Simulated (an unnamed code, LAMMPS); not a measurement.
# Molecular dynamics of glassy 81SiO2-7Na2O-7CaO-4ZnO (mol %) (78 atoms), part 2 of 2

Wanted: a short trajectory of glassy 81SiO2-7Na2O-7CaO-4ZnO (mol %) (78 atoms) with its pair distributions.

unnamed code; Kohn-Sham DFT, PBE, PAW (set soft_2), plane waves.

The cell: 22 Si, 4 Na, 2 Ca, 1 Zn and 49 O. The quench rate of 10 K/ps far exceeds what a furnace or splat quench reaches. The network of bonds at the start is that of the classical potential that made the cell. Only the Γ point is sampled, in a cell whose shortest periodic width is 10 Å.

So far. Step 3 (Dynamics at 300 K): Mean square displacement from the first frame to the last: Si 0.075 Å², Na 0.45 Å², Ca 0.19 Å², Zn 0.013 Å², O 0.12 Å².

## Step 3: Dynamics at 300 K (continued)

The mean square displacement by time lag:

```tsv
time lag (fs)	Ca (Å²)	Na (Å²)	O (Å²)	Si (Å²)	Zn (Å²)
1.0	2.3e-5	3.8e-5	5.9e-5	3.7e-5	4.9e-6
13.0	0.00387	0.00650	0.00810	0.00493	8.0e-4
19.0	0.00805	0.0138	0.0141	0.00825	0.00165
32.0	0.0207	0.0377	0.0260	0.0125	0.00411
44.0	0.0341	0.0683	0.0371	0.0154	0.00662
57.0	0.0474	0.108	0.0449	0.0186	0.00910
63.0	0.0525	0.128	0.0474	0.0201	0.0101
76.0	0.0612	0.174	0.0547	0.0230	0.0118
88.0	0.0670	0.215	0.0619	0.0248	0.0123
94.0	0.0693	0.234	0.0655	0.0259	0.0122
107.0	0.0735	0.271	0.0741	0.0298	0.0115
119.0	0.0764	0.299	0.0817	0.0329	0.0106
132.0	0.0795	0.321	0.0890	0.0354	0.0102
138.0	0.0812	0.329	0.0923	0.0367	0.0103
151.0	0.0854	0.341	0.100	0.0403	0.0109
```

Over the second half of 301 fs the temperature averages 337 K, falling from about 373 to 298 K (means over the first and last quarter of that half). The conserved energy stays within 0.27 meV/atom, peak to peak. From first frame to last Na has the largest mean square displacement, 0.45 Å² at the end; the farthest move is 0.95 Å. Over this window the atoms only vibrate about their places. The run spans 0.30 ps, too short for its means to be equilibrium values.

## Step 4: Distances and neighbours late in the run

The g(r) is a mean over the second half.

Density 2.49 g/cm³, 14.02 Å³ an atom.

Mean of 14 frames. g(r), total and by pair (bins of 0.2 Å):

```tsv
r (Å)	total	O-O	O-Si	O-Na	O-Ca	O-Zn	Si-Si
1.50	1.02	0.00	2.88	0.00	0.00	0.00	0.00
1.70	3.67	0.00	10.37	0.00	0.00	0.00	0.00
1.90	0.14	0.00	0.09	0.00	0.00	6.59	0.00
2.10	0.07	0.00	0.00	0.28	1.08	1.31	0.00
2.30	0.30	0.13	0.00	1.80	3.49	0.97	0.00
2.50	0.83	1.66	0.00	1.75	1.92	0.11	0.00
2.70	2.02	4.79	0.02	1.09	1.61	0.00	0.00
2.90	0.57	0.72	0.11	0.97	0.46	0.43	1.75
3.10	0.85	0.49	0.24	1.11	0.45	0.13	4.71
3.30	0.82	0.67	0.64	1.10	0.94	1.19	1.06
3.50	0.94	0.75	1.10	1.08	0.96	1.21	0.16
3.70	0.96	0.72	1.44	0.88	0.56	0.75	0.02
3.90	1.00	0.64	1.60	0.98	0.41	0.78	0.10
4.10	1.20	0.65	1.98	0.87	0.75	1.45	0.70
4.30	1.20	0.84	1.59	1.08	1.22	1.91	1.40
4.50	0.87	1.01	0.58	1.27	1.16	1.09	1.21
4.70	0.94	1.14	0.70	1.06	1.52	1.17	0.76
4.90	1.07	1.44	0.63	1.32	1.61	0.64	1.15
5.10	1.14	1.52	0.81	1.02	1.15	0.78	1.06
```

## Step 5: Single point at the last frame

The last frame is solved again with fuller output, to read the electronic structure of a thermally displaced geometry.

input.yaml reads:

```yaml
crystal:
  lattice:
    - [10.30326, 0.0, 0.0]
    - [0.0, 10.30326, 0.0]
    - [0.0, 0.0, 10.30326]
  atoms:
    - { symbol: Si, position: [0.85424, 0.5558, 0.69859] }
    - { symbol: Si, position: [0.52213, 0.58826, 0.42841] }
    - { symbol: Si, position: [0.61709, 0.13676, 0.39328] }
    - { symbol: Si, position: [0.27107, 0.67662, 0.54684] }
    - { symbol: Si, position: [0.96356, 0.16561, 0.62363] }
    - { symbol: Si, position: [0.80393, 0.83811, 0.80322] }
    - { symbol: Si, position: [0.44083, 0.66772, 0.146] }
    - { symbol: Si, position: [0.32556, 0.99575, 0.93735] }
    - { symbol: Si, position: [0.21764, 0.81904, 0.27597] }
    - { symbol: Si, position: [0.31337, 0.45918, 0.00356] }
    - { symbol: Si, position: [0.15691, 0.32648, 0.23154] }
    - { symbol: Si, position: [0.17885, 0.36096, 0.53203] }
    - { symbol: Si, position: [0.95401, 0.28952, 0.02883] }
    - { symbol: Si, position: [0.02247, 0.03773, 0.88353] }
    - { symbol: Si, position: [0.77656, 0.94221, 0.53297] }
    - { symbol: Si, position: [0.45737, 0.2485, 0.84625] }
    - { symbol: Si, position: [0.68657, 0.85482, 0.06868] }
    - { symbol: Si, position: [0.45735, 0.31364, 0.55945] }
    - { symbol: Si, position: [0.94706, 0.74303, 0.16158] }
    - { symbol: Si, position: [0.10886, 0.42397, 0.80997] }
    - { symbol: Si, position: [0.34638, 0.07955, 0.23882] }
    - { symbol: Si, position: [0.82299, 0.6578, 0.42904] }
    - { symbol: Na, position: [0.8821, 0.36338, 0.4087] }
    - { symbol: Na, position: [0.79125, 0.57797, 0.97819] }
    - { symbol: Na, position: [0.26173, 0.01421, 0.60569] }
    - { symbol: Na, position: [0.51556, 0.76827, 0.76048] }
    - { symbol: Ca, position: [0.66792, 0.20787, 0.11709] }
    - { symbol: Ca, position: [0.1517, 0.74797, 0.86497] }
    - { symbol: Zn, position: [0.73814, 0.31174, 0.80727] }
    - { symbol: O, position: [0.85413, 0.25811, 0.68403] }
    - { symbol: O, position: [0.23221, 0.51824, 0.55257] }
    - { symbol: O, position: [0.25367, 0.20718, 0.24936] }
    - { symbol: O, position: [0.72599, 0.50143, 0.76621] }
    - { symbol: O, position: [0.16067, 0.99138, 0.94594] }
    - { symbol: O, position: [0.14427, 0.40362, 0.37077] }
    - { symbol: O, position: [0.90165, 0.64171, 0.28714] }
    - { symbol: O, position: [0.23691, 0.76821, 0.66387] }
    - { symbol: O, position: [0.6546, 0.00255, 0.08657] }
    - { symbol: O, position: [0.45473, 0.58313, 0.27985] }
    - { symbol: O, position: [0.57774, 0.74961, 0.12315] }
    - { symbol: O, position: [0.86378, 0.55547, 0.53513] }
    - { symbol: O, position: [0.4646, 0.32867, 0.7125] }
    - { symbol: O, position: [0.52098, 0.441, 0.48638] }
    - { symbol: O, position: [0.48554, 0.12093, 0.29479] }
    - { symbol: O, position: [0.21805, 0.43561, 0.13582] }
    - { symbol: O, position: [0.99038, 0.66407, 0.03329] }
    - { symbol: O, position: [0.86126, 0.70892, 0.73447] }
    - { symbol: O, position: [0.59878, 0.22886, 0.90023] }
    - { symbol: O, position: [0.66119, 0.98444, 0.43472] }
    - { symbol: O, position: [0.55417, 0.1876, 0.53293] }
    - { symbol: O, position: [0.70226, 0.79168, 0.91474] }
    - { symbol: O, position: [0.85027, 0.81672, 0.47112] }
    - { symbol: O, position: [0.66593, 0.6448, 0.41129] }
    - { symbol: O, position: [0.05898, 0.24823, 0.52869] }
    - { symbol: O, position: [0.06525, 0.82952, 0.22169] }
    - { symbol: O, position: [0.7282, 0.22233, 0.32218] }
    - { symbol: O, position: [0.99405, 0.50979, 0.75994] }
    - { symbol: O, position: [0.92365, 0.90935, 0.86717] }
    - { symbol: O, position: [0.89859, 0.04901, 0.52722] }
    - { symbol: O, position: [0.73219, 0.91331, 0.68562] }
    - { symbol: O, position: [0.311, 0.75896, 0.1622] }
    - { symbol: O, position: [0.37621, 0.11205, 0.82114] }
    - { symbol: O, position: [0.42475, 0.56659, 0.025] }
    - { symbol: O, position: [0.35979, 0.84299, 0.90328] }
    - { symbol: O, position: [0.27925, 0.96102, 0.31899] }
    - { symbol: O, position: [0.20888, 0.73439, 0.41029] }
    - { symbol: O, position: [0.82109, 0.82756, 0.13951] }
    - { symbol: O, position: [0.17127, 0.33865, 0.70286] }
    - { symbol: O, position: [0.04672, 0.08659, 0.73651] }
    - { symbol: O, position: [0.35366, 0.04035, 0.08799] }
    - { symbol: O, position: [0.01259, 0.2977, 0.18076] }
    - { symbol: O, position: [0.43583, 0.6866, 0.52318] }
    - { symbol: O, position: [0.07708, 0.32837, 0.92787] }
    - { symbol: O, position: [0.8168, 0.36269, 0.01214] }
    - { symbol: O, position: [0.94033, 0.13454, 0.97912] }
    - { symbol: O, position: [0.22423, 0.51851, 0.87965] }
    - { symbol: O, position: [0.31136, 0.27193, 0.50931] }
    - { symbol: O, position: [0.38074, 0.3285, 0.96291] }
kpoints:
  mp_grid: { grid: [1, 1, 1] }
hamiltonian:
  xc: pbe
scf:
  occupations: { method: fixed }
output:
  forces: true
  stress: true
  populations: true
  dos:
    method: { smearing: { sigma: 0.1 } }
    de: 0.1
    projected: { site_lists: { Ca: [Ca], Na: [Na], O: [O], Si: [Si], Zn: [Zn] } }
  eigenvalues: true
  write_density: true
  write_potential: true
  volumetric_format: npy
```

Started as:

```
$ dft run input.yaml --threads 4 --pin off --max-ram 8192MiB --backend cpu --events-out ev --progress --plain --runs-dir out
```

Numbers of over 12 decimals in the logs are rounded to 6 here.

Output:

```text
[...]
Crystal: 78 atoms, lattice volume = 1093.765 Å³
Basis set: ecut = 420 eV, 21367 PW (Γ), exchange–correlation on 144×144×144 points (8 copies of the dense FFT grid, shifted against one another)
Bands: 303, of which v1, the nominal top of the filled ones, is band 225 counted from 1 (224 counted from 0)
Symmetry: 1 space group operations
[...]
k-points: 1
[...]
SCF iter   1: F=—  HF=-54772.663381 eV  |F-HF|=—  |Δ(HF+E_count)|=         —  Δρ=1.89e-3  dr2=4.45e-2  ethr=1.77e-3  ⟨swp⟩=5.0  Hψ=1192  notcnv=0  defer=76
[...]
SCF iter   9: F=-54772.670511 eV  HF=-54772.670511 eV  |F-HF|=1.32e-9  |Δ(HF+E_count)|=   1.41e-7  Δρ=2.01e-6  dr2=4.24e-8  ethr=2.22e-11  ⟨swp⟩=23.0  Hψ=3035  notcnv=0
SCF 1 converged in 9 iterations: F = -54772.670511 eV  dr2 = 4.24e-8
[...]
SCF converged after 9 iterations
Free energy (F): -54772.670511 eV
[...]
Internal energy: -54772.670511 eV  (E = F + TS)
E sigma→0 (E₀):  -54772.670511 eV
Fermi energy:    3.243932 eV
[...]
--- Forces (eV/Å), atoms counted from 1 ---
  atom   1  Si     0.12652887     0.35498959    -0.09300121
  atom   2  Si    -1.71296072    -0.01476678    -0.87651199
  atom   3  Si    -0.25959803    -0.72685236     0.33044182
  atom   4  Si    -0.02932984    -1.88539973    -1.74185772
  atom   5  Si    -1.03870594    -0.40745004    -0.74899071
  atom   6  Si     0.02980158    -1.32046384    -0.52606850
  atom   7  Si     1.16428474     1.16024662     0.72684751
  atom   8  Si     0.33799692    -1.10610341    -0.12695646
  atom   9  Si    -1.55483948    -0.68736809     0.75491434
  atom  10  Si    -3.08548299     0.39455056     0.98585873
  atom  11  Si     1.00517237     2.18577665     2.06147501
  atom  12  Si     0.43036314     0.99474764    -0.46524049
  atom  13  Si     1.62625149    -0.12945367    -0.67607155
  atom  14  Si    -1.10074166     0.27962361     0.69946372
[...]
atom  77  O      1.56112297    -0.15948938     0.42083190
  atom  78  O      0.59011437    -1.52830673    -0.75432212
  max |Σ_I F_I| component: 8.42e-5 eV/Å
--- Stress (GPa, compression-positive) ---
        0.144801      -2.080023       1.513440
       -2.080024       0.040596       0.348416
        1.513436       0.348417      -0.914091
  P = ⅓ Tr σ = -0.2429 GPa (-2.429 kbar)
--- Band table (eV) ---
[...]
--- Löwdin populations: 78 sites ---
  site symbol       q [e]
     0     Si      2.3145
     1     Si      2.2399
     2     Si      2.3393
[...]
77      O      6.8023
  spilling = 0.012379 (of n_electrons = 450.000000)
```

Wall time 4.9 s (4 threads of AMD EPYC 9R45, shared host); peak memory 1.4 GiB.

The run gave:

- free energy: -54772.6705 eV
- free energy per atom: -702.2137 eV/atom
- SCF cycles: 9
- pressure: -0.2429 GPa
- r.m.s. force component: 0.976 eV/Å
- longest force: 5.395 eV/Å
- Fermi energy: 3.244 eV
- gap (highest filled to lowest empty level): 3.694 eV
- spilling of the projection: 0.01238

Length of the force by element:

```tsv
element	coordination	atoms	mean length of the force (eV/Å)	spread	least	most
Ca	all	2	0.883	0.0902	0.792	0.973
Na	all	4	0.355	0.205	0.110	0.629
O	all	49	1.32	0.729	0.276	3.11
Si	all	22	1.96	1.05	0.388	5.40
Zn	all	1	0.967	0	0.967	0.967
```

Löwdin charges by element (they lack the spilled electrons, 0.071 e an atom on average):

```tsv
element	coordination	atoms	mean charge (e)	spread	least	most
Ca	all	2	1.79	0.0093	1.78	1.80
Na	all	4	0.827	0.0131	0.809	0.845
O	all	49	-0.830	0.0692	-0.998	-0.773
Si	all	22	1.72	0.0412	1.64	1.78
Zn	all	1	1.50	0	1.50	1.50
```

Density of states as counts of states in windows of 1 eV (from the Fermi level), total and the larger projections:

```tsv
from (eV)	to (eV)	total	O p	Si p
-10	-9	9.2	6.1	0.4
-9	-8	11.8	8.0	0.9
-8	-7	16.1	11.5	2.0
-7	-6	23.5	17.6	4.4
-6	-5	24.4	17.4	3.9
-5	-4	36.9	26.3	3.0
-4	-3	47.4	40.9	2.4
-3	-2	57.1	52.5	1.7
-2	-1	51.2	48.1	1.1
-1	0	22.6	21.2	0.5
0	1	2.1	2.0	0.0
1	3	0.0	0.0	0.0
3	4	2.0	0.1	0.0
4	5	0.0	0.0	0.0
```

With fixed occupations the program's Fermi level is the highest filled level; weight inside the gap is the broadening of levels at its edges.

Between -26 and -10 eV lie 136 more states.

The levels nearest the highest filled one (over half full), pooled over k-points and spins:

```tsv
level less the highest filled one (eV)	occupation
-0.458	2
-0.452	2
-0.393	2
-0.265	2
-0.0454	2
0	2
3.69	0
5.14	0
5.36	0
5.49	0
5.65	0
5.77	0
```

Electrostatic potential energy in the ac plane at fractional y = 0.750, with atoms of Si and Na and Ca and O within 0.2 Å of it. With pseudopotentials it is smooth inside the atoms' cores, unlike the true potential.

Ten even steps from '0' (-42 eV) to '9' (10 eV), each cell a mean:
```
99887789999999999998679999999
98742368999999999995238999999
98400037999999999996348889999
97400037999998878999887778999
98642368999987325899887667899
99877789999985002789987632699
99999865899987215889998722599
99999510399998878899999987999
99999611489999999999999999999
99999865678999999999999999999
99999875568888999999999999999
99999876678877999999999888999
99999656889999999999998766899
99997102899999999999998777899
99997103899999999999998888999
99998656899999999999999999999
99998645789999999999999999999
89987535789999999999999999878
68998766547888899999999997412
27999885002676775579999985000
37999996203666730038999985100
78999999767877841148889987534
99999999999988987788889999888
99999999999999999998889999999
```
Columns run along a (10.3 Å; values clipped at the 3rd and 97th percentile), rows up along c (10.3 Å). Atoms in or near the plane, at fractional coordinates: Si at (0.95, 0.16), Na at (0.52, 0.76), Ca at (0.15, 0.86), O at (0.24, 0.66), O at (0.58, 0.12), O at (0.31, 0.16), O at (0.21, 0.41).

Valence density in the ac plane at fractional y = 0.750, with atoms of Si and Na and Ca and O within 0.2 Å of it. It is the smooth field of the valence electrons, not physical close to the nuclei.

Values in units of 1e0 e/Å³, 13 rows by 16 columns, each cell a mean:
```
0.1 0.3 1.0 0.4 0.1 0.2 0.1 0.0 0.0 0.1 0.8 2.0 0.5 0.1 0.1 0.1
0.1 1.9 5.7 2.6 0.2 0.2 0.2 0.1 0.1 0.1 0.8 1.9 0.6 0.2 0.1 0.0
0.0 0.6 2.1 0.9 0.1 0.1 0.1 1.5 6.7 0.8 0.1 0.2 0.4 1.1 0.8 0.1
0.0 0.0 0.3 1.7 1.5 0.2 0.0 1.5 6.4 0.8 0.0 0.1 0.4 2.4 1.9 0.2
0.0 0.0 0.4 3.7 3.3 0.4 0.1 0.1 0.1 0.0 0.0 0.0 0.1 0.3 0.3 0.1
0.0 0.0 0.1 0.6 0.6 0.3 0.5 0.6 0.1 0.0 0.0 0.0 0.1 0.2 0.1 0.0
0.0 0.0 0.3 1.0 0.5 0.2 0.6 0.7 0.2 0.0 0.1 0.1 0.4 1.1 0.6 0.1
0.0 0.1 1.6 5.5 1.6 0.1 0.1 0.1 0.0 0.1 0.1 0.1 0.3 0.7 0.4 0.1
0.1 0.1 0.5 1.5 0.6 0.1 0.0 0.0 0.0 0.0 0.1 0.1 0.1 0.1 0.2 0.1
0.4 0.4 0.3 0.3 0.5 0.4 0.1 0.1 0.1 0.1 0.0 0.0 0.0 0.1 0.3 0.3
0.5 0.4 0.2 0.4 3.3 4.3 0.8 0.3 1.0 2.2 0.6 0.1 0.3 0.5 0.4 0.2
0.4 0.1 0.0 0.1 1.5 2.0 0.5 0.3 2.2 5.4 1.4 0.2 0.3 0.6 0.4 0.4
0.4 0.1 0.0 0.0 0.1 0.1 0.1 0.1 0.3 0.5 0.3 0.2 0.1 0.1 0.2 0.4
```
Columns run along a (10.3 Å), rows up along c (10.3 Å). Atoms in or near the plane, at fractional coordinates: Si at (0.95, 0.16), Na at (0.52, 0.76), Ca at (0.15, 0.86), O at (0.24, 0.66), O at (0.58, 0.12), O at (0.31, 0.16), O at (0.21, 0.41).

Mean Löwdin charges: Ca +1.79, Na +0.83, O -0.83, Si +1.72, Zn +1.50 e (they miss 1.2 % of the electrons, so they add up to more than the cell's charge).

Local excerpt of 11 atoms (numbers count through the whole input) about Si22, which bears the longest force; x, y, z are measured from there.

```tsv
atom	x	y	z	distance (Å)	Löwdin charge (e)	Fx	Fy	Fz (eV/Å)
Si22	0.00	0.00	0.00	0.00	1.74	0.34	4.47	-3.01
O41	0.42	-1.05	1.09	1.58	-0.80	0.81	-1.77	1.76
O53	-1.62	-0.13	-0.18	1.63	-0.79	0.40	-0.13	0.10
O36	0.81	-0.17	-1.46	1.68	-0.80	-0.80	-0.35	1.19
O52	0.28	1.64	0.43	1.72	-0.78	-0.64	-2.36	0.02
Si1	0.32	-1.05	2.78	2.99	1.69	0.13	0.35	-0.09
Na23	0.61	-3.03	-0.21	3.10	0.82	0.25	-0.45	-0.37
Si15	-0.48	2.93	1.07	3.16	1.75	2.18	0.34	-0.98
Si19	1.28	0.88	-2.76	3.16	1.69	1.65	-2.44	0.59
Si2	-3.10	-0.72	-0.01	3.18	1.76	-1.71	-0.01	-0.88
O47	0.39	0.53	3.15	3.21	-0.82	0.26	0.60	0.17
```

## Step 6: What came out

```yaml
mean_temperature_second_half: 336.8 K
temperature_swing_second_half: 36.54 K
slope_of_the_conserved_energy_against_time_by_least_squares: -0.3534 meV/atom/ps
free_energy_per_atom: -702.2137 eV/atom
pressure: -0.2429 GPa
r_m_s_force_component: 0.976 eV/Å
spacing_of_highest_filled_and_lowest_empty_level: 3.694 eV
wall_time_of_the_2_dft_runs: 8.4 min
```

**Reading.** Over the second half of 301 fs the temperature averages 337 K, falling from about 373 to 298 K (means over the first and last quarter of that half). The conserved energy stays within 0.27 meV/atom, peak to peak. The run spans 0.30 ps, too short for its means to be equilibrium values. The highest filled and lowest empty levels differ by 3.69 eV (at Γ alone); a semilocal functional tends to put such gaps too low. In a disordered cell it changes from sample to sample, and tail or defect levels can set it.

What to keep in mind: The pressure of a single frame lacks the kinetic term, about 0.33 GPa here.

[Logs are printed without paths, hosts, clocks, repeated set-up lines and the standing remarks that a program may print on its own settings, such as how far it seeks lower states.]

[Hosts, paths, dates, database ids (printed as entryN), source tags and the programs' standing remarks are cut or masked in the printed files.]
